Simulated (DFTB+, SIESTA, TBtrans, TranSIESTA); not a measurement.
# Transport through phenylene between two Li chains (relaxed at zero bias, lead layers held), part 2 of 4

Which level of theory is enough for the transmission of phenylene between two Li chains (relaxed at zero bias, lead layers held)? The current runs along the third cell vector; the first and last atoms are layers of the leads.

SIESTA 5.4.2, TranSIESTA 5.4.2, TBtrans 5.4.2, DFTB+ 25.1 and DFTB+ 25.1, with a numpy script; PBE, numerical atomic orbitals (DZP), PseudoDojo norm-conserving files converted to PSML; other levels are named step by step (the session's first sound run).

So far. Step 2 (Relaxing the channel): The path lists 10 of the run's 11 geometries; the energy of the last one is missing from the table. From the first geometry to the last the energy changes by -0.224 eV. Step 3 (Bulk run of the lead): SIESTA lists orbital radii in bohr. The longest on the lead's atoms, 8.99 bohr, is 4.76 Å, so two such orbitals overlap up to 9.51 Å; the nearest atoms of layers two apart are 11.80 Å apart.

## Step 4: The junction at zero bias, case PBE, DZP

This step: PBE, numerical atomic orbitals (DZP), PseudoDojo norm-conserving files converted to PSML; open system by non-equilibrium Green functions (TranSIESTA 5.4.2).

System of this step: phenylene between two Li chains as built, then relaxed. The cell holds 20 atoms: 10 Li, 6 C and 4 H. Cell: a = 10.798 Å, b = 9.000 Å, c = 33.300 Å, α = 90.0°, β = 90.0°, γ = 90.0°. Regions: left electrode layer, 3 atoms (3 Li); scattering region, 14 atoms (4 Li, 6 C and 4 H); right electrode layer, 3 atoms (3 Li). Vacuum lies along a and b. The structure's axis is c.

The scattering region is made self-consistent with the leads attached; the density comes from a contour in the complex plane, and the charge is free to flow in or out.

Input file DEV.fdf:

```
SystemLabel DEV
NumberOfAtoms 20
NumberOfSpecies 3
%block ChemicalSpeciesLabel
  1 3 Li
  2 6 C
  3 1 H
%endblock ChemicalSpeciesLabel
LatticeConstant 1.0 Ang
%block LatticeVectors
  10.798181 0.000000 0.000000
  0.000000 9.000000 0.000000
  0.000000 0.000000 33.299652
%endblock LatticeVectors
AtomicCoordinatesFormat Ang
%block AtomicCoordinatesAndAtomicSpecies
  5.399091 4.500000 1.475000 1
  5.399091 4.500000 4.425000 1
  5.399091 4.500000 7.375000 1
  5.399091 4.500000 10.172332 1
  5.399091 4.500000 13.204686 1
  5.399082 4.500000 15.196096 2
  7.599239 4.500000 15.429159 3
  3.198933 4.500000 15.429154 3
  6.609003 4.500000 15.935843 2
  4.189194 4.500000 15.935853 2
  6.608995 4.500000 17.363810 2
  4.189197 4.500000 17.363799 2
  7.599242 4.500000 17.870494 3
  3.198932 4.500000 17.870498 3
  5.399085 4.500000 18.103554 2
  5.399091 4.500000 20.094966 1
  5.399091 4.500000 23.127320 1
  5.399091 4.500000 25.924652 1
  5.399091 4.500000 28.874652 1
  5.399091 4.500000 31.824652 1
%endblock AtomicCoordinatesAndAtomicSpecies
XC.Functional GGA
XC.Authors PBE
PAO.BasisSize DZP
PAO.EnergyShift 0.01 Ry
PAO.SplitNorm 0.15
Mesh.Cutoff 300 Ry
ElectronicTemperature 300 K
Spin non-polarized
MaxSCFIterations 200
SCF.MustConverge true
SCF.DM.Tolerance 0.002
SCF.H.Tolerance 0.03 eV
TS.SCF.DM.Tolerance 0.0001
TS.SCF.H.Tolerance 2.205e-04 Ry
SCF.Mixer.Method Pulay
SCF.Mixer.Weight 0.1
SCF.Mixer.History 10
WriteMullikenPop 1
PAO.Polarization.NonPerturbative true
%block kgrid.MonkhorstPack
  1 0 0 0.0
  0 1 0 0.0
  0 0 5 0.0
%endblock kgrid.MonkhorstPack
%block TS.Elecs
  Left
  Right
%endblock TS.Elecs
%block TS.Elec.Left
  HS ELEC.TSHS
  DM-init bulk
  chemical-potential Left
  semi-inf-direction -A3
  electrode-position 1
  bulk true
  Eta 0.0001 eV
  Out-of-core true
  tbt.Out-of-core false
%endblock TS.Elec.Left
%block TS.Elec.Right
  HS ELEC.TSHS
  DM-init bulk
  chemical-potential Right
  semi-inf-direction +A3
  electrode-position end -1
  bulk true
  Eta 0.0001 eV
  Out-of-core true
  tbt.Out-of-core false
%endblock TS.Elec.Right
%block TS.ChemPots
  Left
  Right
%endblock TS.ChemPots
%block TS.ChemPot.Left
  mu V/2
  contour.eq
    begin
      C-Left
      T-Left
    end
%endblock TS.ChemPot.Left
%block TS.Contour.C-Left
  part circle
  from -70.0 eV + V/2 to -10 kT + V/2
  points 40
  method g-legendre
%endblock TS.Contour.C-Left
%block TS.Contour.T-Left
  part tail
  from prev to inf
  points 10
  method g-fermi
%endblock TS.Contour.T-Left
%block TS.ChemPot.Right
  mu -V/2
  contour.eq
    begin
      C-Right
      T-Right
    end
%endblock TS.ChemPot.Right
%block TS.Contour.C-Right
  part circle
  from -70.0 eV - V/2 to -10 kT - V/2
  points 40
  method g-legendre
%endblock TS.Contour.C-Right
%block TS.Contour.T-Right
  part tail
  from prev to inf
  points 10
  method g-fermi
%endblock TS.Contour.T-Right
TS.Elecs.Neglect.Principal true
TS.Contours.Eq.Pole 2.5 eV
%block TS.Contours.nEq
  neq
%endblock TS.Contours.nEq
%block TS.Contour.nEq.neq
  part line
  from -|V|/2 - 5 kT to |V|/2 + 5 kT
  delta 0.02 eV
  method mid-rule
%endblock TS.Contour.nEq.neq
SaveElectrostaticPotential true
DM.UseSaveDM true
SolutionMethod transiesta
TS.Voltage 0 eV
TS.SCF.dQ.Converge false
TS.Contours.nEq.Eta 0.005 eV
```

The run is started by

```sh
> OMP_NUM_THREADS=1 mpirun -n 2 siesta DEV.fdf > dzp.scf0.out
```

The program printed:

```text
[set-up: chosen lines alone; mixer, timer, moment and ruler lines and repeats of a warning are left out throughout]
                           *  WELCOME TO SIESTA  *
reinit: Reading from file DEV.fdf
reinit: System Label: DEV
Semicore shell(s) with  2 electrons included in the valence for Li
# WARNING: This information might be incomplete!
siesta: System type = slab
initatomlists: Number of atoms, orbitals, and projectors:     20   158   148
redata: Spin configuration                          = none
redata: Mesh Cutoff                                 =   300.0000 Ry
redata: Max. number of SCF Iter                     =      200
Total number of electrons:    58.000000
siesta: k-grid: Number of k-points = 3
ts: Voltage                                         =    0.0000 Volts
ts: Electronic temperature                          =  300.000000 K
ts: Solution method                                 =    BTD
ts:           >> Electrodes <<
ts: >> Left
ts:   Semi-infinite direction for electrode         = negative wrt. E3
ts:   Chemical shift                                =    0.000000 eV
ts:   Electronic temperature                        =  300.000000 K
ts:   Bulk H, S in electrode region                 =    T
ts: >> Right
ts:   Semi-infinite direction for electrode         = positive wrt. E3
ts:   Chemical shift                                =    0.000000 eV
ts:   Electronic temperature                        =  300.000000 K
ts:   Bulk H, S in electrode region                 =    T
ts:            >> Residual contour <<
ts:    Number of poles                              =   16
ts:          >> Equilibrium contour <<
 Left principal cell is perfect!
 Right principal cell is perfect!
Attempting to read DM, EDM from TSDE file... Failed...
Attempting to read DM from file... Failed...
transiesta: Initialization run using siesta
InitMesh: MESH = 120 x 96 x 360 = 4147200
InitMesh: Mesh cutoff (required, used) =   300.000   314.456 Ry
[...]
iscf     Eharris(eV)        E_KS(eV)     FreeEng(eV)     dDmax    Ef(eV) dHmax(eV)
   scf:    1    -2975.967377    -2982.277689    -2982.280333  1.933163 -3.755778 17.791008
   scf:    2    -2986.757919    -2985.132566    -2985.134641  0.060965 -3.561707 10.104410
   scf:    3    -2989.200883    -2987.531517    -2987.533932  0.057296 -3.619672  7.607665
   scf:    4    -2939.186480    -2975.012769    -2975.013586  0.201905 -3.194442 22.698867
   scf:    5    -2974.554921    -2987.354695    -2987.357470  0.203111 -3.637141  8.843763
   scf:    6    -2987.597810    -2987.511629    -2987.514608  0.022748 -3.551375  8.223093
   scf:    7    -2989.391338    -2988.790785    -2988.796720  0.047265 -3.439291  3.634600
   scf:    8    -2988.745064    -2988.768166    -2988.773819  0.001274 -3.440674  3.661499
   scf:    9    -2989.170609    -2989.171158    -2989.191680  0.033650 -3.369742  1.545222
   scf:   10    -2987.175906    -2988.711355    -2988.746804  0.041134 -3.329703  4.202981
   scf:   11    -2988.878695    -2988.796882    -2988.831752  0.003347 -3.332367  3.856360
   scf:   12    -2988.643603    -2989.195453    -2989.213400  0.045833 -3.369039  1.777846
   scf:   13    -2989.193912    -2989.271559    -2989.298162  0.018164 -3.347380  0.531645
   scf:   14    -2989.157356    -2989.251989    -2989.272646  0.012993 -3.362203  1.061850
   scf:   15    -2989.264635    -2989.280629    -2989.306050  0.010257 -3.349914  0.167987
   scf:   16    -2989.278185    -2989.281524    -2989.305577  0.003352 -3.353074  0.211475
   scf:   17    -2989.282159    -2989.281872    -2989.306092  0.000350 -3.352430  0.166305
   scf:   18    -2989.282260    -2989.282196    -2989.306768  0.000776 -3.351194  0.072182
   scf:   19    -2989.281607    -2989.282016    -2989.306917  0.000734 -3.350095  0.016212
SCF Convergence by DM+H criterion
max |DM_out - DM_in|         :     0.0007336611
max |H_out - H_in|      (eV) :     0.0162119339
SCF cycle converged after 19 iterations
[...]
*  WELCOME TO TRANSIESTA  *
[...]
transiesta: Initializing bulk DM in electrodes.
[...]
transiesta: Charge distribution, target =     58.00000
Total charge                  [Q]  :     58.05791
Device                        [D]  :     39.41687
Left                          [E1] :     8.48523
Left                 / device [C1] :     0.57790
Right                         [E2] :     8.48523
Right                / device [C2] :     0.57790
Other                         [O]  :      0.51477
Excess charge                [dQ]  :  5.79091E-02
ts-q:         D        E1        C1        E2        C2         dQ
ts-q:    39.775     8.485     0.543     8.485     0.543  0.347E+00
[...]
iscf     Eharris(eV)        E_KS(eV)     FreeEng(eV)     dDmax    Ef(eV) dHmax(eV)
ts-scf:    1    -3075.744376    -3074.934202    -3074.934202  0.095497 -3.350095  0.968758
ts-q:    38.842     8.485     0.529     8.485     0.529 -0.615E+00
ts-scf:    2    -3060.927583    -3069.703756    -3069.703756  0.078298 -3.350095  7.539206
ts-q:    39.607     8.485     0.535     8.485     0.535  0.163E+00
ts-scf:    3    -3076.798053    -3074.240796    -3074.240796  0.073438 -3.350095  0.271186
ts-q:    39.564     8.485     0.531     8.485     0.531  0.111E+00
ts-scf:    4    -3073.797882    -3074.014035    -3074.014035  0.008172 -3.350095  0.099435
ts-q:    39.563     8.485     0.527     8.485     0.527  0.102E+00
ts-scf:    5    -3073.860495    -3073.936479    -3073.936479  0.005876 -3.350095  0.064474
ts-q:    39.575     8.485     0.526     8.485     0.526  0.113E+00
ts-scf:    6    -3073.942031    -3073.941460    -3073.941460  0.001977 -3.350095  0.131963
ts-q:    39.575     8.485     0.527     8.485     0.527  0.113E+00
ts-scf:    7    -3073.949266    -3073.945550    -3073.945550  0.001203 -3.350095  0.084828
ts-q:    39.567     8.485     0.527     8.485     0.527  0.106E+00
ts-scf:    8    -3073.896789    -3073.920395    -3073.920395  0.001209 -3.350095  0.041589
ts-q:    39.558     8.485     0.526     8.485     0.526  0.957E-01
ts-scf:    9    -3073.847105    -3073.882529    -3073.882529  0.002780 -3.350095  0.053642
ts-q:    39.582     8.485     0.528     8.485     0.528  0.122E+00
ts-scf:   10    -3074.082081    -3073.986610    -3073.986610  0.003601 -3.350095  0.083489
ts-q:    39.560     8.485     0.527     8.485     0.527  0.983E-01
ts-scf:   11    -3073.808907    -3073.894926    -3073.894926  0.002325 -3.350095  0.052803
ts-q:    39.568     8.485     0.527     8.485     0.527  0.107E+00
ts-scf:   12    -3073.958694    -3073.927991    -3073.927991  0.000902 -3.350095  0.008809
ts-q:    39.568     8.485     0.527     8.485     0.527  0.107E+00
ts-scf:   13    -3073.925953    -3073.926951    -3073.926951  0.000186 -3.350095  0.002769
ts-q:    39.568     8.485     0.527     8.485     0.527  0.107E+00
ts-scf:   14    -3073.932015    -3073.929573    -3073.929573  0.000055 -3.350095  0.001662
SCF Convergence by DM+H criterion
max |DM_out - DM_in|         :     0.0000546484
max |H_out - H_in|      (eV) :     0.0016616821
     Q(TS) - Q(dev)          :     0.1071523495
SCF cycle converged after 14 iterations
[...]
siesta: E_KS(eV) =            -2989.4017
[...]
Max    0.125106    constrained
[...]
Max    0.125106    constrained
[...]
transiesta: Charge distribution, target =     58.00000
Total charge                  [Q]  :     58.10715
Device                        [D]  :     39.56812
Left                          [E1] :     8.48523
Left                 / device [C1] :     0.52690
Right                         [E2] :     8.48523
Right                / device [C2] :     0.52690
Other                         [O]  :      0.51477
Excess charge                [dQ]  :  1.07152E-01
[...]
siesta: Final energy (eV):
siesta:  Band Struct. =   -1344.024425
siesta:       Kinetic =    2128.055958
siesta:       Hartree =    3711.148616
siesta:         Edftu =       0.000000
siesta:       Eso     =       0.000000
siesta:    Ext. field =       0.000000
siesta:         Exch. =    -772.564481
siesta:         Corr. =     -53.160305
siesta:     Bulk bias =       0.000000
siesta:   Exch.-corr. =    -825.724785
siesta:  Ion-electron =   -9900.353850
siesta:       Ion-ion =    1897.472382
siesta:       Ekinion =       0.000000
siesta: D3 dispersion =       0.000000
siesta:         Total =   -2989.401679
ts:         E-dN  =       0.000000
ts:     Band Stru =    -706.794355
ts:       Kinetic =    1283.347244
ts:      Ion-elec =   -9140.173030
ts:         Total =   -3073.929573
siesta:         Fermi =      -3.350095
siesta: Atomic forces (eV/Ang):
siesta:      1    0.000000   -0.000000   -0.010284
siesta:      2   -0.000000   -0.000000   -0.002423
siesta:      3   -0.000000   -0.000000    0.029429
siesta:      4   -0.000001   -0.000000   -0.125106
siesta:      5    0.000001   -0.000000    0.007905
siesta:      6    0.000799   -0.000000   -0.083084
siesta:      7   -0.004670   -0.000000   -0.018676
siesta:      8    0.005418   -0.000000   -0.018220
siesta:      9   -0.000260   -0.000000    0.053459
siesta:     10   -0.001359   -0.000000    0.052510
siesta:     11    0.000514   -0.000000   -0.053541
siesta:     12   -0.001575    0.000000   -0.052489
siesta:     13   -0.004905   -0.000000    0.018581
siesta:     14    0.005522   -0.000000    0.018191
siesta:     15    0.000476   -0.000000    0.083288
siesta:     16   -0.000000   -0.000000   -0.007922
siesta:     17   -0.000001   -0.000000    0.125106
siesta:     18   -0.000000   -0.000000   -0.029429
siesta:     19   -0.000000   -0.000000    0.002424
siesta:     20    0.000000   -0.000000    0.010284
siesta: ----------------------------------------
siesta:    Tot   -0.000040   -0.000000    0.000005
[...]
WARNING: BASIS_ENTHALPY and BASIS_HARRIS_ENTHALPY files are deprecated. They will be removed in future releases.
[...]
Mulliken Atomic Populations:
Atom #   charge [q] valence [e]  Species
     1    -0.000001    3.000001  Li
     2    -0.002238    3.002238  Li
     3    -0.003827    3.003827  Li
     4     0.033392    2.966608  Li
     5     0.159050    2.840950  Li
     6    -0.244180    4.244180  C
     7    -0.265180    1.265180  H
     8    -0.265169    1.265169  H
     9     0.267297    3.732703  C
    10     0.267280    3.732720  C
    11     0.267294    3.732706  C
    12     0.267283    3.732717  C
    13    -0.265177    1.265177  H
    14    -0.265169    1.265169  H
    15    -0.244184    4.244184  C
    16     0.159050    2.840950  Li
    17     0.033392    2.966608  Li
    18    -0.003827    3.003827  Li
    19    -0.002238    3.002238  Li
    20    -0.000001    3.000001  Li
--------------------
 Total    -0.107152
[...]
dhscf: Vacuum level (max, mean) =    1.189156    0.172345 eV
[...]
Job completed
Job completed
```

Run time: 66 s. Hardware: 2 MPI ranks of AMD EPYC 9R45, shared host; peak memory 1 GiB.

This step gave:

* orbitals: 158
* excess charge of the open region: 0.107 e

The open region is not held to a fixed charge; it ends 0.11 electron over neutrality, which is much: levels can be shifted.

## Step 5: Transmission at zero bias, case PBE, DZP

This step: PBE, numerical atomic orbitals (DZP), PseudoDojo norm-conserving files converted to PSML; open system by non-equilibrium Green functions (TBtrans 5.4.2).

With the Hamiltonian fixed, the transmission follows on an energy grid along the real axis; no further self-consistency is needed.

Input file TBT.fdf:

```
TS.Voltage 0 eV
%block TBT.k
  1 0 0 0.0
  0 1 0 0.0
  0 0 1 0.0
%endblock TBT.k
%block TBT.Contour.line
  from -2.0125 eV to 2.0125 eV
  delta 0.025 eV
  method mid-rule
%endblock TBT.Contour.line
TBT.T.Bulk true
TBT.DOS.Gf true
TBT.T.Eig 3
TBT.Elecs.Eta 0.0001 eV
TBT.DOS.A true
TBT.Current.Orb true
%include DEV.fdf
```

The run is started by

```sh
> OMP_NUM_THREADS=1 mpirun -n 2 tbtrans TBT.fdf > dzp.tbt0.out
```

The program printed:

```text
[set-up: chosen lines alone; mixer, timer, moment and ruler lines and repeats of a warning are left out throughout]
                           *  WELCOME TO TBtrans  *
reinit: Reading from file TBT.fdf
reinit: System Label: DEV
tbt: Number of transport k-points = 1
tbt: Electronic temperature (reference)             =  300.0000 K
tbt: No applied bias
tbt:           >> Electrodes <<
tbt: >> Left
tbt:   Chemical shift                               =    0.000000 eV
tbt:   Electronic temperature                       =  300.000000 K
tbt:   Electrode self-energy imaginary Eta          =  0.1000E-03 eV
tbt: >> Right
tbt:   Chemical shift                               =    0.000000 eV
tbt:   Electronic temperature                       =  300.000000 K
tbt:   Electrode self-energy imaginary Eta          =  0.1000E-03 eV
ts:              >> TBtrans contour <<
 Left principal cell is perfect!
 Right principal cell is perfect!
Region (14): [A]-device
  [ 4 -- 17 ]
  [ 1 -- 3 ]
  [ 4 -- 5 ]
  [ 18 -- 20 ]
  [ 16 -- 17 ]
Region (3): [TRI] device region
tbt: [memory] sum of electrode and sparse: 797.484 kB
tbt: Estimated file size of DEV.TBT.nc: 8.941 MB
[...]
Currents (ensure entire Fermi function window):
Left -> Right, V [V] / I [A]:  0.00000     V /  0.00000     A
Left -> Right, V [V] / P [W]:  0.00000     V /  0.00000     W
```

The job ended after 1 s (2 MPI ranks; peak memory 0.19 GiB).

Numbers from this step:

| Property | Result |
| --- | --- |
| transmission at the Fermi level | 0.2628 |
| open channels of the lead | 0.9995 |
| conductance | 0.3487 G₀ |
| thermopower | 96.14 μV/K |

One spin; set to 0 where a lead has no channel. The transmission by energy, zero at the Fermi level:

```csv
energy (eV),transmission
-2.000,0
-1.800,0
-1.600,0
-1.400,0
-1.200,0
-1.000,0
-0.800,0
-0.600,0.00183
-0.400,0.0121
-0.200,0.0967
-0.075,0.972
0.000,0.263
0.200,0.0142
0.400,0.00248
0.600,5.5e-4
0.800,1.1e-4
1.000,6.7e-6
1.200,1.5e-5
1.400,1.2e-4
1.600,9.5e-4
1.800,0.00310
2.000,0.00625
```

Mulliken DOS an atom, one spin over height of the atomic layer and energy from the Fermi level.

log10 of the mean of each cell in states/eV; the least values stand at a floor. Values, 12 rows by 8 columns:
```
 0.0 -0.9 -5.1 -2.6 -2.6 -5.1 -0.9  0.0
-0.2 -0.8 -2.6 -2.9 -2.9 -2.6 -0.8 -0.2
-0.4 -0.8 -2.3 -2.9 -2.9 -2.3 -0.8 -0.4
-0.5 -0.8 -2.3 -2.8 -2.8 -2.3 -0.8 -0.5
-0.6 -0.7 -2.1 -2.5 -2.5 -2.1 -0.7 -0.6
-0.5 -0.5 -1.3 -1.5 -1.5 -1.3 -0.5 -0.5
-0.3 -0.3 -0.6 -0.9 -0.9 -0.6 -0.3 -0.3
-0.3 -0.7 -2.3 -2.6 -2.6 -2.3 -0.7 -0.3
-1.3 -1.9 -3.7 -4.1 -4.1 -3.7 -1.9 -1.3
-4.2 -0.5  0.0  0.0  0.0  0.0 -0.5 -4.2
-4.9 -5.0 -4.8 -4.5 -4.5 -4.8 -5.0 -4.9
-5.0 -5.1 -5.1 -5.1 -5.1 -5.1 -5.1 -5.0
```
Columns: height of the atomic layer (Å) from 10.2 to 23.1 (not evenly spaced); rows upwards: energy from the Fermi level (eV) from -2 to 2.

One spin. Table of open channels of the lead by energy, zero at the Fermi level:

energy (eV), open channels of the lead and a bar:
```
   -0.800       0.00 
   -0.600       1.00 ###############
   -0.400       1.00 ###############
   -0.200       1.00 ###############
    0.000       1.00 ###############
    0.200       1.00 ###############
    0.400       1.00 ###############
    0.600       1.00 ###############
    0.800       1.00 ###############
    1.000       1.00 ###############
    1.200       1.00 ###############
    1.400       1.00 ###############
    1.600       2.00 ##############################
    1.800       2.00 ##############################
    2.000       2.00 ##############################
```

Eigenchannel transmission against energy, zero at the Fermi level:

```csv
energy (eV),channel 1,channel 2,channel 3
-2.000,6.4e-16,1.1e-17,5.9e-18
-1.800,8.8e-16,1.8e-17,6.1e-18
-1.600,2.0e-15,3.7e-17,1.2e-17
-1.400,1.8e-14,1.3e-16,2.9e-17
-1.200,1.9e-12,3.4e-15,7.1e-17
-1.000,5.5e-13,4.3e-16,2.1e-16
-0.800,2.2e-11,7.9e-16,9.1e-17
-0.600,0.00183,1.7e-15,4.6e-17
-0.400,0.0121,1.6e-15,3.1e-17
-0.200,0.0967,9.6e-16,7.5e-16
0.000,0.263,8.0e-16,7.1e-17
0.200,0.0142,9.5e-16,6.2e-17
0.400,0.00248,8.6e-16,8.7e-17
0.600,5.5e-4,7.5e-16,2.3e-16
0.800,1.1e-4,8.8e-16,6.6e-16
1.000,6.7e-6,5.5e-15,5.7e-16
1.200,1.5e-5,6.9e-14,4.6e-15
1.400,1.2e-4,4.6e-12,3.2e-13
1.600,8.9e-4,6.1e-5,2.1e-11
1.800,0.00291,1.8e-4,4.9e-13
2.000,0.00591,3.4e-4,1.2e-13
```

The conductance is 0.349 G0. That is a thermal mean; T at the Fermi level itself gives 0.263 G0. At the Fermi level one eigenchannel carries it, with T = 0.26. The thermopower is positive, since T(E) falls through the Fermi level. By hand: With G0 = 2e²/h = 77.48 µS, G = 0.349 × 77.48 µS = 27.0 µS, a resistance of 37.0 kΩ. The shot noise follows from the channels: F = ΣT(1 − T)/ΣT = 0.194 / 0.263 = 0.74.

(Part 2 of 4 ends here.)

[Logs are printed without paths, hosts, clocks, repeated set-up lines and the standing remarks that a program may print on its own settings, such as how far it seeks lower states.]

[Hosts, paths, dates, database ids (printed as entryN), source tags and the programs' standing remarks are cut or masked in the printed files.]

[The hand estimate by Mott's formula is printed only where it lies within 25 % of the full integral.]
